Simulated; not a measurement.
# What other settings do to the phonons of ScAs (model cell, started as wurtzite), part 2 of 2

Aim: a phonon run on ScAs (model cell, started as wurtzite) at the usual settings, then tests of other inputs against it.

DFT PBEsol, scalar-relativistic, plane waves, norm-conserving pseudopotentials.

So far, highest optical mode at the zone centre (no LO-TO term) (cm⁻¹): step 2 (linear response at the zone centre) 267; step 3 (the dispersion) 267.

The structure was built from a prototype and need not be the compound's stable phase.

## (4) Test: a larger cell

The change under test: a larger cell. A larger cell should soften most modes. Against the base run the input also has a cap on SCF iterations.

The input, input.yaml:

```yaml
crystal:
  lattice:
    - [4.8765716358, 0.0, 0.0]
    - [-2.4382858179, 4.22323492, 0.0]
    - [0.0, 0.0, 5.6456625581]
  atoms:
    - { symbol: Sc, position: [0.3333333333, 0.6666666667, -0.0625] }
    - { symbol: Sc, position: [0.6666666667, 0.3333333333, 0.4375] }
    - { symbol: As, position: [0.3333333333, 0.6666666667, 0.4375] }
    - { symbol: As, position: [0.6666666667, 0.3333333333, 0.9375] }
kpoints:
  mp_grid: { grid: [12, 12, 8] }
hamiltonian:
  xc: pbesol
  pseudopotentials: { kind: nc }
scf:
  occupations: { method: methfessel_paxton, width: 0.2 }
  max_iter: 60
output:
  eigenvalues: true
phonons:
  method: dfpt
  qmesh: [2, 2, 1]
  temperatures: { t_max: 1000, t_step: 50 }
  qpath:
    path:
      - [[0.0, 0.0, 0.0], [0.5, 0.0, 0.0], [0.33333333, 0.33333333, 0.0], [0.0, 0.0, 0.0], [0.0, 0.0, 0.5], [0.5, 0.0, 0.5], [0.33333333, 0.33333333, 0.5], [0.0, 0.0, 0.5]]
      - [[0.5, 0.0, 0.5], [0.5, 0.0, 0.0]]
      - [[0.33333333, 0.33333333, 0.5], [0.33333333, 0.33333333, 0.0]]
    npoints: 10
```

Launch:

```
$ dft run input.yaml --threads 4 --pin off --max-ram 10240MiB --backend cpu --events-out ev --progress --plain --runs-dir out
```

Numbers of over 12 decimals in the logs are rounded to 6 here.

The log of the run:

```text
Warning: phonons: the dynamical matrix that this run interpolates holds no multipole term above the dipole-dipole one, and a site of this crystal is no centre of inversion, so its interpolated transverse optical and acoustic branches and sound speeds can stay off near Gamma, and the density of states and the thermodynamics with them. What a run solves at a wave vector of phonons.qpoints, Gamma apart, where the deck admits one, is free of this, and under fd what a larger phonons.supercell samples
Engine: dft, aarch64-unknown-linux-gnu
Pseudopotentials: kind: nc
Pseudopotential: Sc, nc, valence charge 11, recommended cutoff 1061.244064 eV (normal), Sc.nc.paw (PseudoDojo's, or run here from an input of PseudoDojo's: the run reads no file of this project's for it)
Pseudopotential: As, nc, valence charge 15, recommended cutoff 1142.878222 eV (normal), As.nc.paw (PseudoDojo's, or run here from an input of PseudoDojo's: the run reads no file of this project's for it)
Functional definition: PBEsol
  exchange = pbesol_x
  correlation = pbesol_c
Crystal: 4 atoms, lattice volume = 116.272 Å³
Basis set: ecut = 1142.878222 eV, 10237 PW (Γ), exchange–correlation on 108×108×128 points (8 copies of the dense FFT grid, shifted against one another)
Bands: 32, of which v1, the nominal top of the filled ones, is band 26 counted from 1 (25 counted from 0)
Symmetry: 24 space group operations
k-points: 95 of 1152
Non-local potential: Sc, projectors of the file, l = 0: 2, l = 1: 2, l = 2: 2
Non-local potential: As, projectors of the file, l = 0: 2, l = 1: 2, l = 2: 2
Initial density: superposition of atomic densities (chi_scale 0.1, normalization cell, long waves kept (reshape's long-wave potential 0.00 eV rms))
Initial wavefunctions: pseudopotential atomic-orbital guess
Functional: x = pbesol(κ = 0.804, μ = 0.123457), c = pbesol(β = 0.046)
SCF iter   1: F=—  HF=-8399.836905 eV  |F-HF|=—  |Δ(HF+E_count)|=         —  Δρ=4.19e-2  dr2=2.04e0  ethr=3.10e-3  ⟨swp⟩=5.5  Hψ=10815  notcnv=0
preconditioner: auto → Kerker (q_TF=auto, 2.386 Å⁻¹)  [metal: Δε(μ)=0.065 eV  Ē_g=5.211 eV  σ=0.200 eV  W_gap=0.27  n_scr=22 (ndim 8)  ℏωp=13.8 eV  f_vac=0.038  D(μ)=0.41/eV (n_scr^D=0)]
SCF iter   2: F=—  HF=-8399.390782 eV  |F-HF|=—  |Δ(HF+E_count)|=   4.46e-1  S|Δr|=    0.00e0  Δρ=2.02e-2  dr2=5.00e-1  ethr=3.10e-3  ⟨swp⟩=3.1  Hψ=4806  notcnv=0  defer=55
SCF iter   3: F=—  HF=-8399.291012 eV  |F-HF|=—  |Δ(HF+E_count)|=   9.98e-2  S|Δr|=    0.00e0  Δρ=8.35e-3  dr2=1.47e-1  ethr=9.61e-4  ⟨swp⟩=2.1  Hψ=5095  notcnv=0  defer=54
SCF iter   4: F=—  HF=-8399.265196 eV  |F-HF|=—  |Δ(HF+E_count)|=   2.58e-2  S|Δr|=    0.00e0  Δρ=2.77e-3  dr2=2.86e-2  ethr=2.83e-4  ⟨swp⟩=1.5  Hψ=3046  notcnv=0  defer=54
SCF iter   5: F=—  HF=-8399.261916 eV  |F-HF|=—  |Δ(HF+E_count)|=   3.28e-3  S|Δr|=    0.00e0  Δρ=1.32e-3  dr2=4.26e-3  ethr=5.50e-5  ⟨swp⟩=2.0  Hψ=3677  notcnv=0  defer=54
SCF iter   6: F=—  HF=-8399.263651 eV  |F-HF|=—  |Δ(HF+E_count)|=   1.73e-3  S|Δr|=    0.00e0  Δρ=5.08e-4  dr2=1.97e-4  ethr=8.19e-6  ⟨swp⟩=2.1  Hψ=4302  notcnv=0  defer=54
SCF iter   7: F=—  HF=-8399.263912 eV  |F-HF|=—  |Δ(HF+E_count)|=   2.62e-4  S|Δr|=    0.00e0  Δρ=1.98e-4  dr2=2.36e-5  ethr=3.79e-7  ⟨swp⟩=2.0  Hψ=5489  notcnv=0  defer=54
SCF iter   8: F=—  HF=-8399.263944 eV  |F-HF|=—  |Δ(HF+E_count)|=   3.15e-5  S|Δr|=    0.00e0  Δρ=5.39e-5  dr2=1.47e-6  ethr=4.54e-8  ⟨swp⟩=3.0  Hψ=5644  notcnv=0  defer=54
SCF iter   9: F=—  HF=-8399.264344 eV  |F-HF|=—  |Δ(HF+E_count)|=   4.00e-4  S|Δr|=    0.00e0  Δρ=9.94e-6  dr2=5.82e-8  ethr=2.83e-9  ⟨swp⟩=2.0  Hψ=5551  notcnv=0  defer=54
SCF iter  10: F=—  HF=-8399.264344 eV  |F-HF|=—  |Δ(HF+E_count)|=   7.12e-9  S|Δr|=    0.00e0  Δρ=1.23e-6  dr2=9.62e-10  ethr=1.12e-10  ⟨swp⟩=2.0  Hψ=5476  notcnv=0  defer=54
[...]
SCF iter  12: F=-8399.264344 eV  HF=-8399.264344 eV  |F-HF|=7.28e-12  |Δ(HF+E_count)|=  1.82e-11  S|Δr|=    0.00e0  Δρ=5.25e-8  dr2=2.73e-12  ethr=1.00e-12  ⟨swp⟩=10.9  Hψ=16197  notcnv=0
the search or the solves at the SCF's close seem to have found levels that the self-consistency loop had missed (the run counts 1). By its estimate they hold under 1e-12 electrons; where the run keeps them, the occupations were computed again with them
SCF 1 converged in 12 iterations: F = -8399.264344 eV  dr2 = 2.73e-12
[...]
eigensolver tolerance schedule: the retry pair's looser diagonalisation over-reported the residual by 114235.12 of it (diagonalisation noise at an unbounded share of the residual, at the tolerance the schedule requests for it); recorded, not acted on — ethr = c·dr2/N_el stays at c = 1.0e-1
[...]
SCF 2 converged in 8 iterations: F = -8399.264344 eV  dr2 = 6.83e-12
phonons: the bands overlap, so this run is a metal and interpolates without the dipole-dipole term. If the crystal is really an insulator or semiconductor, its LO-TO splitting is missing
NSCF: frozen V_eff on 95 k-points
NSCF: frozen V_eff on 215 k-points
DFPT response loops at q = (0, 0, 0) (fractional): preconditioner auto → Kerker (q_TF=auto, 2.386 Å⁻¹) (partly filled bands, converged f_vac=0.108); β = 1.00, the filter's whole step (`scf.mixing.beta` (0.50) is not read by the response loops under this deck's `scf.mixing.preconditioner`; to damp them name `kerker` or `kerker_dos`, under which they read `scf.mixing.beta`, and type it under 1.00, their step now; both keys bind the ground state too); Broyden in place of MSR1
NSCF: frozen V_eff on 430 k-points
DFPT response loops at q = (0, -0.5, 0) (fractional): mixed as the last ones told, above
```

The job ended after 13 min (4 threads of Arm Neoverse V1, shared host; peak memory 6.1 GiB).

The run was cut off at the time limit after its SCF cycle had converged; no result of it is taken.

The program's message: “Warning: phonons: the dyna”

The fault put into the input: a cell 6 % too long on each side.

## (5) Test: first element's mass doubled

The change under test: first element's mass doubled. Force constants stay, and frequencies scale with the masses.

Changes to input.yaml since step 4:

```diff
@@ -2,5 +2,5 @@
   lattice:
-    - [4.8765716358, 0.0, 0.0]
-    - [-2.4382858179, 4.22323492, 0.0]
-    - [0.0, 0.0, 5.6456625581]
+    - [4.6005392791, 0.0, 0.0]
+    - [-2.3002696396, 3.9841838868, 0.0]
+    - [0.0, 0.0, 5.3260967529]
   atoms:
@@ -17,3 +17,2 @@
   occupations: { method: methfessel_paxton, width: 0.2 }
-  max_iter: 60
 output:
@@ -30 +29,2 @@
     npoints: 10
+  masses: [{ species: Sc, mass: 89.912 }]
```

The log of the run:

```text
[...]
Crystal: 4 atoms, lattice volume = 97.624 Å³
Basis set: ecut = 1142.878222 eV, 8621 PW (Γ), exchange–correlation on 108×108×128 points (8 copies of the dense FFT grid, shifted against one another)
Bands: 32, of which v1, the nominal top of the filled ones, is band 26 counted from 1 (25 counted from 0)
Symmetry: 24 space group operations
k-points: 95 of 1152
[...]
SCF iter   1: F=—  HF=-8400.596092 eV  |F-HF|=—  |Δ(HF+E_count)|=         —  Δρ=4.90e-2  dr2=2.42e0  ethr=3.10e-3  ⟨swp⟩=5.4  Hψ=11105  notcnv=0
[...]
SCF iter  12: F=-8399.853077 eV  HF=-8399.853077 eV  |F-HF|=1.82e-12  |Δ(HF+E_count)|=  2.73e-11  S|Δr|=    0.00e0  Δρ=2.72e-8  dr2=4.40e-13  ethr=1.00e-12  ⟨swp⟩=12.9  Hψ=17013  notcnv=0
SCF 1 converged in 12 iterations: F = -8399.853077 eV  dr2 = 4.40e-13
[...]
SCF iter   7: F=-8399.853077 eV  HF=-8399.853077 eV  |F-HF|=3.64e-12  |Δ(HF+E_count)|=  1.82e-12  S|Δr|=    0.00e0  Δρ=1.21e-7  dr2=9.00e-12  ethr=1.00e-12  ⟨swp⟩=1.3  Hψ=3494  notcnv=0
SCF 2 converged in 7 iterations: F = -8399.853077 eV  dr2 = 9.00e-12
[...]
SCF converged after 12 iterations
[...]
Free energy (F): -8399.853077 eV
[...]
Internal energy: -8399.853029 eV  (E = F + TS)
E sigma→0 (E₀):  -8399.853065 eV
Entropy (-TS):   -0.000048 eV (-0.012 meV/atom)
Fermi energy:    8.636259 eV
[...]
--- Band table (eV; the first three rows and the last of 95) ---
  k-point 0: bands = [... 22 lower, 6.2954, 6.9097, 6.9097, 9.4579, 9.4579, 9.6213, 9.9824, 11.0630, ... 2 higher]
  k-point 1: bands = [... 22 lower, 6.2904, 6.8366, 6.8366, 8.7380, 9.6031, 9.6031, 10.3487, 11.1064, ... 2 higher]
  k-point 2: bands = [... 22 lower, 6.2858, 6.6711, 6.6711, 7.5966, 9.9705, 9.9705, 10.6361, 11.1768, ... 2 higher]
  k-point 94: bands = [... 22 lower, 6.1288, 6.1288, 7.2809, 7.2809, 9.6521, 9.6521, 11.0372, 11.0372, ... 2 higher]
[...]
ASR residual: 1.960e-4 → 0.000e0 eV/Å²; symmetrization residual: 1.660e-4 eV/Å²
  ASR residual per site (eV/Å²): 1.65e-4 1.65e-4 1.96e-4 1.96e-4
[...]
--- Phonons (arbitrary-q DFPT): 2 irreducible q on the 2×2×1 mesh ---
[...]
interpolated dispersion: 93 rows × 12 modes
[...]
```

The job ended after 13 min (4 threads; peak memory 5.3 GiB; 51 min of CPU time).

This step gave:

* sum-rule residual before enforcement: 1.96e-4 eV/Å²
* highest optical mode at the zone centre (no LO-TO term): 225.6 cm⁻¹
* lowest optical zone-centre mode: 98.01 cm⁻¹
* lowest mode on the q mesh (acoustic modes at Γ apart): 19.14 cm⁻¹
* highest frequency at a solved wavevector (no LO-TO term at Γ): 225.6 cm⁻¹

Frequencies (cm⁻¹) solved at each irreducible wavevector; negative means imaginary. Frequencies by wavevector, by row:

```csv
q in reciprocal lattice units,star,mode 1,mode 2,mode 3,mode 4,mode 10,mode 11,mode 12
0 0 0,1,0,0,0,98,206.9,206.9,225.6
0 -0.5 0,3,19.1,69.7,94.1,101.3,200.2,220.9,221
```

With first element's mass doubled the modes on the same q mesh, paired by rank, move by up to 52.3 cm⁻¹.

## (6) Test: SCF threshold 1e-07 eV

The change under test: SCF threshold 1e-07 eV. Left out, the threshold of a response run is 1e-10 eV or tighter, since second derivatives need a tighter ground state than energies do; the typed value is looser.

Changes to input.yaml since step 5:

```diff
@@ -17,2 +17,3 @@
   occupations: { method: methfessel_paxton, width: 0.2 }
+  convergence: { dr2_threshold: 1.0e-07 }
 output:
@@ -29,2 +30 @@
     npoints: 10
-  masses: [{ species: Sc, mass: 89.912 }]
```

The log of the run:

```text
Warning: phonons: the dynamical matrix that this run interpolates holds no multipole term above the dipole-dipole one, and a site of this crystal is no centre of inversion, so its interpolated transverse optical and acoustic branches and sound speeds can stay off near Gamma, and the density of states and the thermodynamics with them. What a run solves at a wave vector of phonons.qpoints, Gamma apart, where the deck admits one, is free of this, and under fd what a larger phonons.supercell samples
Engine: dft, aarch64-unknown-linux-gnu
Pseudopotentials: kind: nc
Pseudopotential: Sc, nc, valence charge 11, recommended cutoff 1061.244064 eV (normal), Sc.nc.paw (PseudoDojo's, or run here from an input of PseudoDojo's: the run reads no file of this project's for it)
Pseudopotential: As, nc, valence charge 15, recommended cutoff 1142.878222 eV (normal), As.nc.paw (PseudoDojo's, or run here from an input of PseudoDojo's: the run reads no file of this project's for it)
Functional definition: PBEsol
  exchange = pbesol_x
  correlation = pbesol_c
Crystal: 4 atoms, lattice volume = 97.624 Å³
Basis set: ecut = 1142.878222 eV, 8621 PW (Γ), exchange–correlation on 108×108×128 points (8 copies of the dense FFT grid, shifted against one another)
Bands: 32, of which v1, the nominal top of the filled ones, is band 26 counted from 1 (25 counted from 0)
Symmetry: 24 space group operations
k-points: 95 of 1152
Non-local potential: Sc, projectors of the file, l = 0: 2, l = 1: 2, l = 2: 2
Non-local potential: As, projectors of the file, l = 0: 2, l = 1: 2, l = 2: 2
Initial density: superposition of atomic densities (chi_scale 0.1, normalization cell, long waves kept (reshape's long-wave potential 0.00 eV rms))
Initial wavefunctions: pseudopotential atomic-orbital guess
Functional: x = pbesol(κ = 0.804, μ = 0.123457), c = pbesol(β = 0.046)
SCF iter   1: F=—  HF=-8400.596092 eV  |F-HF|=—  |Δ(HF+E_count)|=         —  Δρ=4.90e-2  dr2=2.42e0  ethr=3.10e-3  ⟨swp⟩=5.4  Hψ=11105  notcnv=0
preconditioner: auto → Kerker (q_TF=auto, 2.456 Å⁻¹)  [metal: Δε(μ)=0.018 eV  Ē_g=5.799 eV  σ=0.200 eV  W_gap=0.08  n_scr=22 (ndim 8)  ℏωp=15.0 eV  f_vac=0.004  D(μ)=0.68/eV (n_scr^D=0)]
SCF iter   2: F=—  HF=-8400.038107 eV  |F-HF|=—  |Δ(HF+E_count)|=   5.58e-1  S|Δr|=    0.00e0  Δρ=2.37e-2  dr2=6.16e-1  ethr=3.10e-3  ⟨swp⟩=3.7  Hψ=5214  notcnv=0  defer=98
SCF iter   3: F=—  HF=-8399.894443 eV  |F-HF|=—  |Δ(HF+E_count)|=   1.44e-1  S|Δr|=    0.00e0  Δρ=9.23e-3  dr2=1.69e-1  ethr=1.18e-3  ⟨swp⟩=2.1  Hψ=5224  notcnv=0  defer=98
SCF iter   4: F=—  HF=-8399.855223 eV  |F-HF|=—  |Δ(HF+E_count)|=   3.92e-2  S|Δr|=    0.00e0  Δρ=3.28e-3  dr2=2.75e-2  ethr=3.24e-4  ⟨swp⟩=1.9  Hψ=3279  notcnv=0  defer=98
SCF iter   5: F=—  HF=-8399.851661 eV  |F-HF|=—  |Δ(HF+E_count)|=   3.56e-3  S|Δr|=    0.00e0  Δρ=1.35e-3  dr2=2.74e-3  ethr=5.29e-5  ⟨swp⟩=2.0  Hψ=3667  notcnv=0  defer=98
SCF iter   6: F=—  HF=-8399.853054 eV  |F-HF|=—  |Δ(HF+E_count)|=   1.39e-3  S|Δr|=    0.00e0  Δρ=3.89e-4  dr2=9.81e-5  ethr=5.28e-6  ⟨swp⟩=2.0  Hψ=3666  notcnv=0  defer=98
SCF iter   7: F=—  HF=-8399.853073 eV  |F-HF|=—  |Δ(HF+E_count)|=   1.87e-5  S|Δr|=    0.00e0  Δρ=1.62e-4  dr2=8.91e-6  ethr=1.89e-7  ⟨swp⟩=2.0  Hψ=5526  notcnv=0  defer=98
SCF iter   8: F=—  HF=-8399.853076 eV  |F-HF|=—  |Δ(HF+E_count)|=   2.93e-6  S|Δr|=    0.00e0  Δρ=4.34e-5  dr2=6.92e-7  ethr=1.71e-8  ⟨swp⟩=2.0  Hψ=4352  notcnv=0  defer=98
SCF iter   9: F=-8399.853077 eV  HF=-8399.853077 eV  |F-HF|=2.60e-8  |Δ(HF+E_count)|=   7.66e-7  S|Δr|=    0.00e0  Δρ=1.12e-5  dr2=4.14e-8  ethr=1.92e-10  ⟨swp⟩=17.1  Hψ=26707  notcnv=0
SCF 1 converged in 9 iterations: F = -8399.853077 eV  dr2 = 4.14e-8
[...]
eigensolver tolerance schedule: the retry pair's looser diagonalisation over-reported the residual by 4412.30 of it (diagonalisation noise at 1.03 of the residual, at the tolerance the schedule requests for it); recorded, not acted on — ethr = c·dr2/N_el stays at c = 1.0e-1
[...]
SCF 2 converged in 3 iterations: F = -8399.853077 eV  dr2 = 2.90e-10
phonons: the bands overlap, so this run is a metal and interpolates without the dipole-dipole term. If the crystal is really an insulator or semiconductor, its LO-TO splitting is missing
NSCF: frozen V_eff on 95 k-points
NSCF: frozen V_eff on 215 k-points
DFPT response loops at q = (0, 0, 0) (fractional): preconditioner auto → Kerker (q_TF=auto, 2.456 Å⁻¹) (partly filled bands, converged f_vac=0.078); β = 1.00, the filter's whole step (`scf.mixing.beta` (0.50) is not read by the response loops under this deck's `scf.mixing.preconditioner`; to damp them name `kerker` or `kerker_dos`, under which they read `scf.mixing.beta`, and type it under 1.00, their step now; both keys bind the ground state too); Broyden in place of MSR1
NSCF: frozen V_eff on 430 k-points
DFPT response loops at q = (0, -0.5, 0) (fractional): mixed as the last ones told, above
```

It took 13 min on 4 threads; peak memory 5.9 GiB.

The run was cut off at the time limit after its SCF cycle had converged; no result of it is taken.

The program's message: “Warning: phonons: the dyna”

## (7) Results

```yaml
highest_optical_mode_at_the_zone_centre_no_lo_to_term_base: 267 cm⁻¹
lowest_optical_zone_centre_mode_base: 114 cm⁻¹
highest_optical_mode_at_the_zone_centre_no_lo_to_term_first_element_s_mass_doubled: 226 cm⁻¹
lowest_optical_zone_centre_mode_first_element_s_mass_doubled: 98.0 cm⁻¹
```

In words: With a larger cell the run was stopped at its time limit after 806 s, which says nothing on the setting. With first element's mass doubled the modes on the same q mesh, paired by rank, move by up to 52.3 cm⁻¹. With SCF threshold 1e-07 eV the run was stopped at its time limit after 806 s, which says nothing on the setting. The q mesh is too sparse to interpolate, so only the solved wavevectors are given. The relaxed cell left the space group of the starting entry, even within 0.1 Å, so it may not be the phase that the entry, or a measurement on it, describes. With no gap, or one that is small against the smearing, the frequencies hang on the k mesh and the smearing, most of all near Kohn anomalies. The starting cell was built on a prototype and not taken from a measurement, so the phase need not exist. These are harmonic frequencies at zero temperature: anharmonic shifts, linewidths and thermal expansion are left out.

[Logs are printed without paths, hosts, clocks, repeated set-up lines and the standing remarks that a program may print on its own settings, such as how far it seeks lower states.]

[Hosts, paths, dates, database ids (printed as entryN), source tags and the programs' standing remarks are cut or masked in the printed files.]
